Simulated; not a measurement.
Entries from a set of simulations; values are calculated unless marked as measured.

```
Stack of Ta2N(OH)2 MXene under W2CF2 MXene, shifted by a third of the diagonal i
1.0
     3.27169    0.00000    0.00000
    -1.63585    2.83337    0.00000
     0.00000    0.00000   30.91274
H O Ta N F W C
2 2 2 1 2 2 1
Direct
  0.33333 0.66667 0.29114
  0.66667 0.33333 0.50360
  0.33333 0.66667 0.32285
  0.66667 0.33333 0.47115
  0.66667 0.33333 0.36451
  0.33333 0.66667 0.43138
  0.00000 0.00000 0.39727
  0.66667 0.33333 0.55384
  0.00000 0.00000 0.70886
  0.00000 0.00000 0.60470
  0.66667 0.33333 0.66439
  0.33333 0.66667 0.63415
# method: plane-wave DFT, PBE-D3(BJ), built-in PAW (and 2 further levels or steps)
# program: unnamed code
# settings of one run: cutoff 420 eV, 18×18×1 k-mesh, smearing width 0.02585 eV, 2 layers, PAW set soft 2
# cost: 10 runs, 15 min in all on 4 threads of Intel Xeon Platinum 8559C (Emerald Rapids), shared host (the runs of this entry)
# notes: The program’s warnings: xc potential rough in thin density. There is no gap over 0.03 eV, with or without the field. The first relaxation ran with spin and lost its moment, and the later runs have none; other magnetic states were not tried. Spin-orbit coupling is left out, which matters for the bands of elements this heavy. The MXene’s terminations sit over the metal atoms of its far layer; the site over carbon or nitrogen, which some compounds prefer, was not run.
# gap without field: none
# work function, upper face: 4.37 eV
# step between the vacuum levels: 1.70 eV
# equivalent conductor thickness, atoms held: 15.7 Å
# equivalent conductor thickness, atoms relaxed: 16.2 Å
```

[Logs are printed without paths, hosts, clocks, repeated set-up lines and the standing remarks that a program may print on its own settings, such as how far it seeks lower states.]

[Hosts, paths, dates, database ids (printed as entryN), source tags and the programs' standing remarks are cut or masked in the printed files.]

[Maps of the electrostatic potential energy from the program leave out the sawtooth potential of an applied field or a dipole correction, so their vacuum need not be flat; planar profiles and work functions include it.]
